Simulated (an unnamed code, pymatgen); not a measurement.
# Indexing a powder pattern

Radiation: neutrons of λ = 1.594 Å. One phase. It contains Zr, Co and Cl. Its calculated density is 2.70 g/cm³.

Simulated with pymatgen: kinematic powder neutron diffraction, constant wavelength, bound coherent scattering lengths of natural elements, Lorentz factor 1/(sin² θ cos θ), nuclear scattering alone; no thermal factor. Listed are all lines between 10° and 80°, the first 20.

| 2θ (°) | I |
| --- | --- |
| 16.481 | 1.5 |
| 19.052 | 66.5 |
| 27.071 | 7.3 |
| 31.858 | 3.2 |
| 33.315 | 83.4 |
| 38.658 | 93.9 |
| 42.286 | 3.5 |
| 43.439 | 56.1 |
| 47.831 | 5.3 |
| 50.932 | 1.5 |
| 55.822 | 100.0 |
| 58.622 | 0.9 |
| 59.537 | 41.6 |
| 63.114 | 3.2 |
| 65.724 | 0.9 |
| 66.582 | 77.6 |
| 69.961 | 47.8 |
| 72.448 | 1.5 |
| 73.269 | 25.3 |
| 76.521 | 5.0 |

**Task.** Index the lines, give the cell and say what the absences tell of the space group.

Take 1/d² = (2 sin θ/λ)² for each line. The values are whole multiples N of one number, 0.010780 Å⁻², so the metric is cubic with N = h² + k² + l².

```
2θ (°)  1/d² (Å⁻²)   N       hkl  a = d√N (Å)
16.481     0.03234   3       111       9.6313
19.052     0.04312   4       200       9.6317
27.071     0.08624   8       220       9.6316
31.858     0.11858  11       311       9.6316
33.315     0.12936  12       222       9.6316
38.658     0.17247  16       400       9.6317
42.286     0.20482  19       331       9.6315
43.439     0.21559  20       420       9.6316
47.831     0.25872  24       422       9.6315
50.932     0.29105  27  333, 511       9.6316
55.822     0.34495  32       440       9.6315
58.622     0.37729  35       531       9.6315
59.537     0.38808  36  442, 600       9.6315
63.114     0.43118  40       620       9.6316
65.724     0.46352  43       533       9.6316
66.582     0.47430  44       622       9.6316
69.961     0.51742  48       444       9.6316
72.448     0.54976  51  711, 551       9.6316
73.269     0.56054  52       640       9.6316
76.521     0.60367  56       642       9.6315
```

Cell: a = 9.6316 Å; volume 893.5 Å³.

All indices obey h, k, l all odd or all even, so the lattice is face-centred (F). The space group sets no further condition on zones or rows. Absences alone leave F23, Fm-3, F432, F-43m and Fm-3m; intensities must choose among them.

The cell's mass is ρV/1.6605 = 1451 u, which 4 × ZrCoCl6 (362.88 u each) matches.

Structure used (ZrCoCl6, Fm-3m (no. 225)):

```csv
site,atom,x,y,z
4b,Zr,1/2,0,0
4a,Co,0,0,0
24e,Cl,0,0,0.7539
```

The structure is made up (other elements in a known structure type) and was relaxed with DFT (PBEsol) in that symmetry; it need not be stable.

Wall times of the underlying runs (ZrCoCl6), all on 4 threads of Arm Neoverse V2, shared host:

| program | run | level | atoms | k-mesh | cutoff | wall time |
| --- | --- | --- | --- | --- | --- | --- |
| pymatgen | neutron powder pattern | – | – | – | – | 1.2 s |
| unnamed code | cell relaxation | PBEsol, spin-polarised | 8 | 5×5×5 | 420 eV | 21 s |

[Logs are printed without paths, hosts, clocks, repeated set-up lines and the standing remarks that a program may print on its own settings, such as how far it seeks lower states.]

[A formula made up here can match a known compound.]
